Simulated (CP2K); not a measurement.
Consider trifluorotoluene at its PBE geometry (Å).

```xyz
15

F     2.7401    0.3557   -1.1480
C     2.1877    0.0346    0.0619
F     2.6500    0.9816    0.9403
F     2.7379   -1.1767    0.4005
C     0.6819    0.0001    0.0284
C     0.0098   -1.1819   -0.3028
C    -1.3868   -1.1934   -0.3427
C    -2.1100   -0.0311   -0.0582
C    -1.4336    1.1502    0.2604
C    -0.0390    1.1691    0.3039
H     0.5752   -2.0878   -0.5160
H    -1.9109   -2.1157   -0.5910
H    -3.1994   -0.0476   -0.0813
H    -1.9933    2.0579    0.4838
H     0.4903    2.0849    0.5609
```

Method: CP2K XAS_TDP, all-electron GAPW, PBEh(45%), aug-cc-pVDZ, TDA, no relativity.

Question: Where do the F K-edge lines lie, and how strong are they?

Leading lines: F1 683.15 eV. The leading line of an atom is its first one with 35 % of the strongest within 2.5 eV of its lowest line over the strength cut. 

The first six lines of each atom computed with a strength over 0.0015:

```
            atom  energy (eV)  states  strength, one atom
F1 (bonded to C)       683.15       1              0.0214
                       685.86       2              0.0120
                       685.99       1              0.0164
                       686.35       1              0.0032
                       686.52       1              0.0015
                       687.11       1              0.0032
```

Lines are vertical, at one geometry, with no vibrational structure. Without a correction of the core level, line positions, and the gaps between valence and Rydberg lines, follow the share of exact exchange. Atoms with the same bonds but other surroundings in this conformer are left out. These values hold no scalar relativity, about 0.7 eV for F 1s. Rydberg lines, and the discretised continuum above threshold, depend on the basis and the box.

Run time: 4 min on 2 threads of Arm Neoverse N1, shared host (CP2K, core-level spectrum, PBEh(45%), all-electron, C7H5F3, 15 atoms, basis aug-cc-pVDZ).

[Banner, clock and machine lines of the logs are left out without a mark of their own.]

[Logs are printed without paths, hosts, clocks, repeated set-up lines and the standing remarks that a program may print on its own settings, such as how far it seeks lower states.]

[Hosts, paths, dates, database ids (printed as entryN), source tags and the programs' standing remarks are cut or masked in the printed files.]
